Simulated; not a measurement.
**Simulated STM of Cu(100)-p(2x2)-Fe surface alloy**

Aim: Tersoff-Hamann images and vacuum spectra of Cu(100)-p(2x2)-Fe surface alloy.

Main program and level: unnamed code; plane-wave DFT, PBEsol, built-in PAW, in the first sound run; inputs show where later runs differ.

## (1) The starting structure

The cell holds 16 atoms: 15 Cu and 1 Fe. Its edges and angles: a = 5.105 Å, b = 5.105 Å, c = 22.715 Å, α = 90.0°, β = 90.0°, γ = 90.0°. Vacuum lies along c.

## (2) Relaxing the slab

The structure is relaxed first, because levels and dipoles at a surface follow the positions of the outer atoms.

Input file input.yaml:

```yaml
crystal:
  lattice:
    - [5.1053109602, 0.0, 0.0]
    - [0.0, 5.1053109602, 0.0]
    - [0.0, 0.0, 22.715]
  atoms:
    - { symbol: Cu, position: [0.25, 0.25, 0.3742020691] }
    - { symbol: Cu, position: [0.25, 0.75, 0.3742020691] }
    - { symbol: Cu, position: [0.75, 0.25, 0.3742020691] }
    - { symbol: Cu, position: [0.75, 0.75, 0.3742020691] }
    - { symbol: Cu, position: [0.0, 0.0, 0.4536649791] }
    - { symbol: Cu, position: [0.0, 0.5, 0.4536649791] }
    - { symbol: Cu, position: [0.5, 0.0, 0.4536649791] }
    - { symbol: Cu, position: [0.5, 0.5, 0.4536649791] }
    - { symbol: Cu, position: [0.25, 0.25, 0.5331278891] }
    - { symbol: Cu, position: [0.25, 0.75, 0.5331278891] }
    - { symbol: Cu, position: [0.75, 0.25, 0.5331278891] }
    - { symbol: Cu, position: [0.75, 0.75, 0.5331278891] }
    - { symbol: Cu, position: [0.0, 0.0, 0.612590799] }
    - { symbol: Cu, position: [0.0, 0.5, 0.612590799] }
    - { symbol: Cu, position: [0.5, 0.0, 0.612590799] }
    - { symbol: Fe, position: [0.5, 0.5, 0.6257979309], spin: 3.0 }
magnetization:
  spin_polarized: true
kpoints:
  mp_grid: { grid: [6, 6, 1] }
hamiltonian:
  xc: pbesol
scf:
  occupations: { method: fermi_dirac, width: 0.1 }
  convergence: { dr2_threshold: 1.0e-08 }
efield:
  axis: 3
  dipole_correction: true
  ramp_position: 0.97
  ramp_width: 0.06
relax:
  f_tol: 0.015
  max_steps: 90
  constraints: [{ sites: [0, 1, 2, 3, 4, 5, 6, 7] }]
output:
  write_potential: true
  write_density: true
  volumetric_format: npy
```

Launch:

```sh
$ dft run input.yaml --threads 4 --pin off --max-ram 12288MiB --backend cpu --events-out ev --progress --plain --runs-dir out
```

Numbers of over 12 decimals in the logs are rounded to 6 here.

What it wrote:

```text
Engine: dft, x86_64-unknown-linux-gnu
Pseudopotentials: kind: paw
Pseudopotential: Cu, paw, valence charge 19, recommended cutoff 420 eV (normal), Cu.paw
Pseudopotential: Fe, paw, valence charge 16, recommended cutoff 420 eV (normal), Fe.paw
Functional definition: PBEsol
  exchange = pbesol_x
  correlation = pbesol_c
Crystal: 16 atoms, lattice volume = 592.048 Å³
Basis set: ecut = 420 eV, 11555 PW (Γ), exchange–correlation on 72×72×320 points (8 copies of the dense FFT grid, shifted against one another)
Bands: 183, of which v1, the nominal top of the filled ones, is band 151 counted from 1 (150 counted from 0)
Symmetry: 8 space group operations
k-points: 10 of 36
Non-local potential: Cu, projectors of the file, l = 0: 3, l = 1: 2, l = 2: 3, l = 3: 1
Non-local potential: Fe, projectors of the file, l = 0: 3, l = 1: 2, l = 2: 3, l = 3: 1
PAW form: soft (Blöchl's): semilocal exchange-correlation on the pseudo side does not see the compensation charge
PAW frozen core: Cu, regenerated for the run's functional, and the local potential with it (the file was generated under x = pbe(κ = 0.804, μ = 0.219515), c = pbe(β = 0.066725))
PAW frozen core: Fe, regenerated for the run's functional, and the local potential with it (the file was generated under x = pbe(κ = 0.804, μ = 0.219515), c = pbe(β = 0.066725))
PAW one-centre angular grid: Cu, 590 points (default); XC on 64 Gauss nodes
PAW one-centre angular grid: Fe, 590 points (default); XC on 64 Gauss nodes
Initial density: superposition of atomic densities (neutral atoms: chi_scale 0, normalization atom)
Starting moments: Σ|m| = 3 μB on 1 of 16 sites
Initial wavefunctions: pseudopotential atomic-orbital guess
Functional: x = pbesol(κ = 0.804, μ = 0.123457), c = pbesol(β = 0.046)
SCF iter   1: F=—  HF=-103287.455172 eV  |F-HF|=—  |Δ(HF+E_count)|=         —  Δρ=8.03e-2 (↑7.66e-2 ↓8.03e-2)  dr2=9.62e1  dr2_m=1.48e-1  M=3.147 μB ∫|m|=3.448 μB  β_m=1.00  ethr=3.10e-3  p=-0.000 e·Å  D=-7.92e-8 V/Å  ΔV_dip=0.00 eV  dr2_dipole=1.00e0  V_vac-E_F(+/−)=4.52/4.52 eV  ⟨swp⟩=8.8  Hψ=16217  notcnv=0  defer=153
Mixer restart at iter 1: flushing history
efield: sawtooth ramp at fractional position 0.9700 (set: `efield.ramp_position`, or a place that a band, a saddle search or an elastic batch's reference lends), width 0.0600; the density the first Hamiltonian is built on has a dipole p = -0.000 e·Å; the dipole correction subtracts the counter field D = -7.92e-8 V/Å, which shifts the + side's vacuum level by +0.00 eV against the − side's; the planar-averaged density in the ramp window peaks in size at 3.8e-5 e/Å³
preconditioner: auto → LDOS  [metal: Δε(μ)=0.043 eV  Ē_g=7.026 eV  σ=0.100 eV  W_gap=0.11  n_scr=128 (ndim 8)  ℏωp=20.1 eV  f_vac=0.620  D(μ)=12.29/eV (n_scr^D=86)]
spin=Collinear: LDOS preconditioning applied to the charge; magnetization (m = ρ↑ − ρ↓) channel mixes plain (no charge-response kernel on spin).
SCF iter   2: F=—  HF=-103273.616781 eV  |F-HF|=—  |Δ(HF+E_count)|=    1.38e1  Δρ=1.29e-2 (↑1.29e-2 ↓1.12e-2)  dr2=5.35e0  dr2_m=3.07e-2  M=2.945 μB ∫|m|=3.434 μB  β_m=0.29  ethr=3.10e-3  p=0.012 e·Å  D=3.73e-3 V/Å  ΔV_dip=-0.08 eV  dr2_dipole=4.06e-1  V_vac-E_F(+/−)=4.47/4.55 eV  ⟨swp⟩=3.1  Hψ=9313  notcnv=0  defer=326
density mixer auto → msr1: a metal under ldos (density of states about μ 1.05 of a free-electron gas's, 128 screened modes)
SCF iter   3: F=—  HF=-103273.008902 eV  |F-HF|=—  |Δ(HF+E_count)|=   6.08e-1  Δρ=1.33e-2 (↑1.33e-2 ↓1.18e-2)  dr2=5.26e0  dr2_m=1.92e-2  M=3.044 μB ∫|m|=3.524 μB  β_m=0.41  ethr=1.78e-3  p=0.010 e·Å  D=2.93e-3 V/Å  ΔV_dip=-0.07 eV  dr2_dipole=1.79e-1  V_vac-E_F(+/−)=4.37/4.43 eV  ⟨swp⟩=2.0  Hψ=6082  notcnv=0  defer=346
SCF iter   4: F=—  HF=-103272.974083 eV  |F-HF|=—  |Δ(HF+E_count)|=   3.48e-2  Δρ=5.54e-3 (↑5.54e-3 ↓4.80e-3)  dr2=1.11e0  dr2_m=6.54e-3  M=3.122 μB ∫|m|=3.665 μB  β_m=0.40  ethr=1.75e-3  p=0.015 e·Å  D=4.47e-3 V/Å  ΔV_dip=-0.10 eV  dr2_dipole=1.95e-3  V_vac-E_F(+/−)=4.26/4.36 eV  ⟨swp⟩=2.0  Hψ=4399  notcnv=0  defer=350
SCF iter   5: F=—  HF=-103272.964575 eV  |F-HF|=—  |Δ(HF+E_count)|=   9.51e-3  Δρ=3.35e-3 (↑3.12e-3 ↓3.35e-3)  dr2=3.04e-1  dr2_m=5.41e-3  M=3.158 μB ∫|m|=3.694 μB  β_m=0.39  ethr=3.69e-4  p=0.019 e·Å  D=5.77e-3 V/Å  ΔV_dip=-0.13 eV  dr2_dipole=9.73e-4  V_vac-E_F(+/−)=4.38/4.51 eV  ⟨swp⟩=2.2  Hψ=5853  notcnv=0  defer=342
SCF iter   6: F=—  HF=-103272.997384 eV  |F-HF|=—  |Δ(HF+E_count)|=   3.28e-2  Δρ=1.32e-3 (↑9.14e-4 ↓1.32e-3)  dr2=2.23e-2  dr2_m=2.18e-3  M=3.189 μB ∫|m|=3.719 μB  β_m=0.55  ethr=1.01e-4  p=0.021 e·Å  D=6.51e-3 V/Å  ΔV_dip=-0.15 eV  dr2_dipole=1.64e-3  V_vac-E_F(+/−)=4.49/4.64 eV  ⟨swp⟩=2.0  Hψ=5447  notcnv=0  defer=343
SCF iter   7: F=—  HF=-103273.010933 eV  |F-HF|=—  |Δ(HF+E_count)|=         —  Δρ=8.71e-4 (↑5.45e-4 ↓8.71e-4)  dr2=7.10e-3  dr2_m=1.10e-3  M=3.207 μB ∫|m|=3.737 μB  β_m=0.55  ethr=7.41e-6  p=0.021 e·Å  D=6.55e-3 V/Å  ΔV_dip=-0.15 eV  dr2_dipole=1.93e-4  V_vac-E_F(+/−)=4.52/4.67 eV  ⟨swp⟩=2.1  Hψ=5728  notcnv=0  defer=347
SCF iter   8: F=—  HF=-103273.011665 eV  |F-HF|=—  |Δ(HF+E_count)|=   7.31e-4  Δρ=4.12e-4 (↑4.12e-4 ↓4.04e-4)  dr2=2.53e-3  dr2_m=2.24e-5  M=3.200 μB ∫|m|=3.727 μB  β_m=0.49  ethr=2.36e-6  p=0.022 e·Å  D=6.81e-3 V/Å  ΔV_dip=-0.15 eV  dr2_dipole=1.59e-6  V_vac-E_F(+/−)=4.54/4.69 eV  ⟨swp⟩=2.0  Hψ=5849  notcnv=0  defer=349
SCF iter   9: F=—  HF=-103273.011384 eV  |F-HF|=—  |Δ(HF+E_count)|=   2.80e-4  Δρ=2.08e-4 (↑1.62e-4 ↓2.08e-4)  dr2=5.13e-4  dr2_m=2.33e-5  M=3.203 μB ∫|m|=3.730 μB  β_m=0.47  ethr=8.39e-7  p=0.022 e·Å  D=6.68e-3 V/Å  ΔV_dip=-0.15 eV  dr2_dipole=3.67e-6  V_vac-E_F(+/−)=4.54/4.69 eV  ⟨swp⟩=2.1  Hψ=5707  notcnv=0  defer=349
SCF iter  10: F=—  HF=-103273.011434 eV  |F-HF|=—  |Δ(HF+E_count)|=   4.91e-5  Δρ=9.45e-5 (↑5.37e-5 ↓9.45e-5)  dr2=7.20e-5  dr2_m=7.13e-6  M=3.203 μB ∫|m|=3.730 μB  β_m=0.49  ethr=1.70e-7  p=0.022 e·Å  D=6.75e-3 V/Å  ΔV_dip=-0.15 eV  dr2_dipole=1.37e-6  V_vac-E_F(+/−)=4.54/4.70 eV  ⟨swp⟩=2.0  Hψ=5319  notcnv=0  defer=349
SCF iter  11: F=—  HF=-103273.011478 eV  |F-HF|=—  |Δ(HF+E_count)|=   4.44e-5  Δρ=4.45e-5 (↑3.35e-5 ↓4.45e-5)  dr2=1.78e-5  dr2_m=2.40e-6  M=3.204 μB ∫|m|=3.730 μB  β_m=0.50  ethr=2.39e-8  p=0.022 e·Å  D=6.66e-3 V/Å  ΔV_dip=-0.15 eV  dr2_dipole=1.65e-6  V_vac-E_F(+/−)=4.55/4.70 eV  ⟨swp⟩=2.0  Hψ=5526  notcnv=0  defer=349
[...]
SCF iter   7: F=—  HF=-103273.323962 eV  |F-HF|=—  |Δ(HF+E_count)|=   1.34e-6  Δρ=5.75e-6 (↑5.75e-6 ↓5.50e-6)  dr2=3.60e-7  dr2_m=9.15e-8  M=3.071 μB ∫|m|=3.630 μB  β_m=0.61  ethr=1.68e-9  p=0.010 e·Å  D=3.17e-3 V/Å  ΔV_dip=-0.07 eV  dr2_dipole=3.87e-8  V_vac-E_F(+/−)=4.63/4.71 eV  ⟨swp⟩=2.8  Hψ=5849  notcnv=0  defer=360
SCF iter   8: F=—  HF=-103273.323964 eV  |F-HF|=—  |Δ(HF+E_count)|=   2.54e-6  Δρ=7.20e-6 (↑5.87e-6 ↓7.20e-6)  dr2=5.90e-7  dr2_m=1.48e-8  M=3.071 μB ∫|m|=3.630 μB  β_m=0.61  ethr=1.20e-10  p=0.010 e·Å  D=3.16e-3 V/Å  ΔV_dip=-0.07 eV  dr2_dipole=2.29e-9  V_vac-E_F(+/−)=4.63/4.71 eV  ⟨swp⟩=2.3  Hψ=6558  notcnv=0  defer=360
SCF iter   9: F=—  HF=-103273.323965 eV  |F-HF|=—  |Δ(HF+E_count)|=   2.93e-7  Δρ=2.29e-6 (↑2.29e-6 ↓2.14e-6)  dr2=6.79e-8  dr2_m=2.93e-9  M=3.071 μB ∫|m|=3.630 μB  β_m=0.53  ethr=1.20e-10  p=0.010 e·Å  D=3.16e-3 V/Å  ΔV_dip=-0.07 eV  dr2_dipole=5.43e-10  V_vac-E_F(+/−)=4.63/4.71 eV  ⟨swp⟩=2.0  Hψ=5682  notcnv=0  defer=360
SCF iter  10: F=—  HF=-103273.323965 eV  |F-HF|=—  |Δ(HF+E_count)|=  9.17e-10  Δρ=8.22e-7 (↑8.04e-7 ↓8.22e-7)  dr2=6.54e-9  dr2_m=1.67e-9  M=3.071 μB ∫|m|=3.630 μB  β_m=0.65  ethr=2.26e-11  p=0.010 e·Å  D=3.16e-3 V/Å  ΔV_dip=-0.07 eV  dr2_dipole=2.56e-10  V_vac-E_F(+/−)=4.63/4.71 eV  ⟨swp⟩=2.0  Hψ=5333  notcnv=0  defer=360
SCF iter  11: F=—  HF=-103273.323965 eV  |F-HF|=—  |Δ(HF+E_count)|=   2.46e-8  Δρ=1.01e-6 (↑8.77e-7 ↓1.01e-6)  dr2=1.51e-8  dr2_m=4.09e-10  M=3.071 μB ∫|m|=3.630 μB  β_m=0.65  ethr=2.17e-12  p=0.010 e·Å  D=3.16e-3 V/Å  ΔV_dip=-0.07 eV  dr2_dipole=8.84e-10  V_vac-E_F(+/−)=4.63/4.71 eV  ⟨swp⟩=3.0  Hψ=7168  notcnv=0  defer=360
SCF iter  12: F=-103273.323965 eV  HF=-103273.323965 eV  |F-HF|=7.42e-9  |Δ(HF+E_count)|=   5.38e-9  Δρ=8.33e-7 (↑3.80e-7 ↓8.33e-7)  dr2=9.69e-9  dr2_m=5.23e-10  M=3.071 μB ∫|m|=3.630 μB  ethr=2.17e-12  p=0.010 e·Å  D=3.16e-3 V/Å  ΔV_dip=-0.07 eV  dr2_dipole=9.23e-10  V_vac-E_F(+/−)=4.63/4.71 eV  ⟨swp⟩=6.2  Hψ=22252  notcnv=0
SCF 4 converged in 12 iterations: F = -103273.323965 eV  dr2 = 9.69e-9
relax step   4: F+E_penalty+E_count = -103273.32396465 eV  Δ(F+E_penalty+E_count) = -3.674e-3 eV  max|allowed force component| = 1.165e-2 eV/Å  Δτ_max = 0.0205 Å  (12 SCF iters, accepted)
NSCF: frozen V_eff on 10 k-points
the band table was solved once a step of the walk had ended and its energy, with any forces and stress, was formed, with the checks that follow a solve (17094 applications of the Hamiltonian). They found nothing against the state; the energy, forces and stress were not computed again (output.eigenvalues in the input reference)
WARN: The output density's exchange-correlation potential varies sharply where the density is thin. Do not read a vacuum level from v_tot or v_xc, or from such a field of the output density. On a cell that repeats whose density bears no net charge and no dipole along the vacuum's axis use v_es (v_loc + v_h of the components); under efield.dipole_correction with no amplitude use v_es + v_field, which holds any externa [...]
SCF converged after 12 iterations
Magnetization: 3.0710 μB (152.0355 up, 148.9645 down)
Absolute magnetization: 3.6422 μB (∫|ρ↑−ρ↓|, with the PAW one-centre terms)
Spin contamination: 0.5219 ħ² per cell (⟨S²⟩ above its minimum at these occupations)
Per-site moments (μB) at R_I (Å): [(-5.493794339551384e-6, 1.052970), (-5.493794339609798e-6, 1.052970), (-5.493794339641814e-6, 1.052970), (-5.493794339592548e-6, 1.052970), (-0.00042237, 1.041312), (-0.0032814, 1.040728), (-0.0032814, 1.040728), (-0.00653391, 1.040143), (0.018790, 1.020421), (0.018790, 1.020421), (0.018790, 1.020421), (0.018790, 1.020421), (-0.011261, 1.029831), (0.045979, 1.020421), (0.045979, 1.020421), (2.907042, 1.036896)]
Free energy (F): -103273.323965 eV
Harris-Foulkes:  -103273.323965 eV  (|F-HF|=7.42e-9)
Internal energy: -103273.035778 eV  (E = F + TS)
E sigma→0 (E₀):  -103273.179871 eV
Entropy (-TS):   -0.288186 eV (-18.012 meV/atom)
Fermi energy:    2.201676 eV
Dipole field:    D = 0.003185 V/Å  (p = 0.010420 e·Å, saw-weighted, corrected)
Work function:   Φ+ = 4.6334 eV   Φ− = 4.7058 eV
Levels:          The Fermi level and band energies are counted from a zero that moves with the ramp; work functions are not
--- Per-component energies (eV) ---
  E_band       = -9951.985129
  E_kinetic    = 4844.147674
  E_local      = -642957.869033  (includes V_loc(G=0)·N_el)
  E_nonlocal   = 6120.301506
  E_hartree    = 315492.457648
  E_xc         = -1439.559246
  E_vxc        = -1864.886470  (∫ρ·V_xc dr)
  E_paw        = -25751.996237  (= ΣΔE_a)
  E_vpaw       = -7078.811508  (= ΣTr[D̂ρ^β])
  E_aug_tail   = 0.004781  (compensation charges beyond the density's cutoff)
  E_efield     = 0.000017  (sawtooth field / dipole correction)
  E_vefield    = 0.211161  (∫n·V_field dr)
  E_ewald      = 240416.204877
  E_core_change = 3.272235  (= ΣΔE_core)
  E_smearing   = -0.288186  (= −TS)
  E_closure    = 0.000000  (closes the sum)
  Σ components = -103273.323965   (vs F -103273.323965, Δ=0.00e0)
--- Forces (eV/Å), atoms counted from 1 ---
  atom   1  Cu    -0.01003120    -0.01003120     0.42233746
  atom   2  Cu    -0.01003120     0.01003120     0.42233746
  atom   3  Cu     0.01003120    -0.01003120     0.42233746
  atom   4  Cu     0.01003120     0.01003120     0.42233746
  atom   5  Cu    -0.00000000     0.00000000    -0.44861122
  atom   6  Cu    -0.00000000     0.00000000    -0.40470283
  atom   7  Cu    -0.00000000     0.00000000    -0.40470283
  atom   8  Cu     0.00000000     0.00000000    -0.39921183
  atom   9  Cu    -0.00401062    -0.00401062    -0.00455364
  atom  10  Cu    -0.00401062     0.00401062    -0.00455364
  atom  11  Cu     0.00401062    -0.00401062    -0.00455364
  atom  12  Cu     0.00401062     0.00401062    -0.00455364
  atom  13  Cu    -0.00000000     0.00000000    -0.00099419
  atom  14  Cu    -0.00000000     0.00000000    -0.01165132
  atom  15  Cu     0.00000000     0.00000000    -0.01165132
  atom  16  Fe     0.00000000     0.00000000     0.01035065
  max |Σ_I F_I| component: 3.96e-5 eV/Å
--- Band table (eV; the first three rows and the last of 20) ---
  k-point 0 ↑: bands = [... 147 lower, 1.7618, 1.8491, 1.8491, 1.8572, 1.8818, 2.0569, 2.0569, 2.1615, ... 28 higher]
  k-point 1 ↑: bands = [... 147 lower, 1.0415, 1.0474, 2.0395, 2.0527, 2.0827, 2.3667, 2.3921, 2.4414, ... 28 higher]
  k-point 2 ↑: bands = [... 147 lower, 0.8036, 0.8322, 1.7750, 2.3844, 2.4403, 2.7053, 3.1761, 3.2101, ... 28 higher]
  k-point 9 ↓: bands = [... 147 lower, 1.9716, 1.9898, 1.9898, 2.2150, 2.2194, 2.7977, 2.7977, 3.1488, ... 28 higher]
--- Relaxed structure (4 steps of the walk, 4 accepted, 0 SCFs on fresh bases) ---
  F+E_penalty+E_count = -103273.32396465 eV   max|allowed force component| = 1.165e-2 eV/Å
  atoms:
    - { symbol: Cu, position: [0.25, 0.25, 0.3742020691] }
    - { symbol: Cu, position: [0.25, 0.750000, 0.3742020691] }
    - { symbol: Cu, position: [0.750000, 0.25, 0.3742020691] }
    - { symbol: Cu, position: [0.750000, 0.750000, 0.3742020691] }
    - { symbol: Cu, position: [0.0, 0.0, 0.453665] }
    - { symbol: Cu, position: [0.0, 0.5, 0.453665] }
    - { symbol: Cu, position: [0.5, 0.0, 0.453665] }
    - { symbol: Cu, position: [0.5, 0.5, 0.453665] }
    - { symbol: Cu, position: [0.250274, 0.250274, 0.531269] }
    - { symbol: Cu, position: [0.250274, 0.749726, 0.531269] }
    - { symbol: Cu, position: [0.749726, 0.250274, 0.531269] }
    - { symbol: Cu, position: [0.749726, 0.749726, 0.531269] }
    - { symbol: Cu, position: [0, 0.0, 0.607108] }
    - { symbol: Cu, position: [0, 0.5, 0.605738] }
    - { symbol: Cu, position: [0.5, 0.0, 0.605738] }
    - { symbol: Fe, position: [0.5, 0.5, 0.608377] }
```

The job ended after 4.1 min (4 threads of Intel Xeon Platinum 8488C (Sapphire Rapids), shared host; peak memory 3 GiB; 16 min of CPU time).

The steps of the relaxation:

| step | energy less that of the first step (eV) | largest force component (eV/Å) |
| --- | --- | --- |
| 1 | 0.0000 | 1.1478 |
| 2 | -0.2165 | 0.6605 |
| 3 | -0.3088 | 0.0898 |
| 4 | -0.3125 | 0.0117 |

Forces are held to the 8 operations that the run works with; a distortion that breaks them can't arise in this run.

The atoms that moved most (Å):

| atom | dx | dy | dz | length |
| --- | --- | --- | --- | --- |
| Fe16 | 0.000 | 0.000 | -0.396 | 0.396 |
| Cu14 | 0.000 | 0.000 | -0.156 | 0.156 |
| Cu15 | 0.000 | 0.000 | -0.156 | 0.156 |
| Cu13 | 0.000 | 0.000 | -0.125 | 0.125 |
| Cu12 | -0.001 | -0.001 | -0.042 | 0.042 |
| Cu10 | 0.001 | -0.001 | -0.042 | 0.042 |
| Cu11 | -0.001 | 0.001 | -0.042 | 0.042 |
| Cu9 | 0.001 | 0.001 | -0.042 | 0.042 |

Final coordinates:

```cif
data_structure
_symmetry_space_group_name_H-M 'P 1'
_symmetry_Int_Tables_number 1
_cell_length_a 5.1053
_cell_length_b 5.1053
_cell_length_c 22.7150
_cell_angle_alpha 90.000
_cell_angle_beta 90.000
_cell_angle_gamma 90.000
_cell_volume 592.05
loop_
_atom_site_label
_atom_site_type_symbol
_atom_site_fract_x
_atom_site_fract_y
_atom_site_fract_z
_atom_site_occupancy
Cu1 Cu 0.25000 0.25000 0.37420 1
Cu2 Cu 0.25000 0.75000 0.37420 1
Cu3 Cu 0.75000 0.25000 0.37420 1
Cu4 Cu 0.75000 0.75000 0.37420 1
Cu5 Cu 0.00000 0.00000 0.45366 1
Cu6 Cu 0.00000 0.50000 0.45366 1
Cu7 Cu 0.50000 0.00000 0.45366 1
Cu8 Cu 0.50000 0.50000 0.45366 1
Cu9 Cu 0.25027 0.25027 0.53127 1
Cu10 Cu 0.25027 0.74973 0.53127 1
Cu11 Cu 0.74973 0.25027 0.53127 1
Cu12 Cu 0.74973 0.74973 0.53127 1
Cu13 Cu 0.00000 0.00000 0.60711 1
Cu14 Cu 0.00000 0.50000 0.60574 1
Cu15 Cu 0.50000 0.00000 0.60574 1
Fe16 Fe 0.50000 0.50000 0.60838 1
```

This step gave:

```
energy at zero smearing        : -103273.1799 eV
total moment                   : 3.071 μB
work function, upper face      : 4.633 eV
work function, lower face      : 4.706 eV
dipole along the normal        : 0.01042 e·Å
step between the vacuum levels : -0.07236 eV
```

Site moment by atom:

| atom | site moment (μB) |
| --- | --- |
| Cu1 | 0.00 |
| Cu2 | 0.00 |
| Cu3 | 0.00 |
| Cu4 | 0.00 |
| Cu5 | 0.00 |
| Cu6 | 0.00 |
| Cu7 | 0.00 |
| Cu8 | -0.01 |
| Cu9 | 0.02 |
| Cu10 | 0.02 |
| Cu11 | 0.02 |
| Cu12 | 0.02 |
| Cu13 | -0.01 |
| Cu14 | 0.05 |
| Cu15 | 0.05 |
| Fe16 | 2.91 |

The relaxation took 4 steps and lowered the energy by 0.31 eV; the largest force on the free atoms ends at 0.012 eV/Å.

The work function of the upper face is 4.63 eV.

(Continued in part 2 of 3.)

[Logs are printed without paths, hosts, clocks, repeated set-up lines and the standing remarks that a program may print on its own settings, such as how far it seeks lower states.]

[Hosts, paths, dates, database ids (printed as entryN), source tags and the programs' standing remarks are cut or masked in the printed files.]
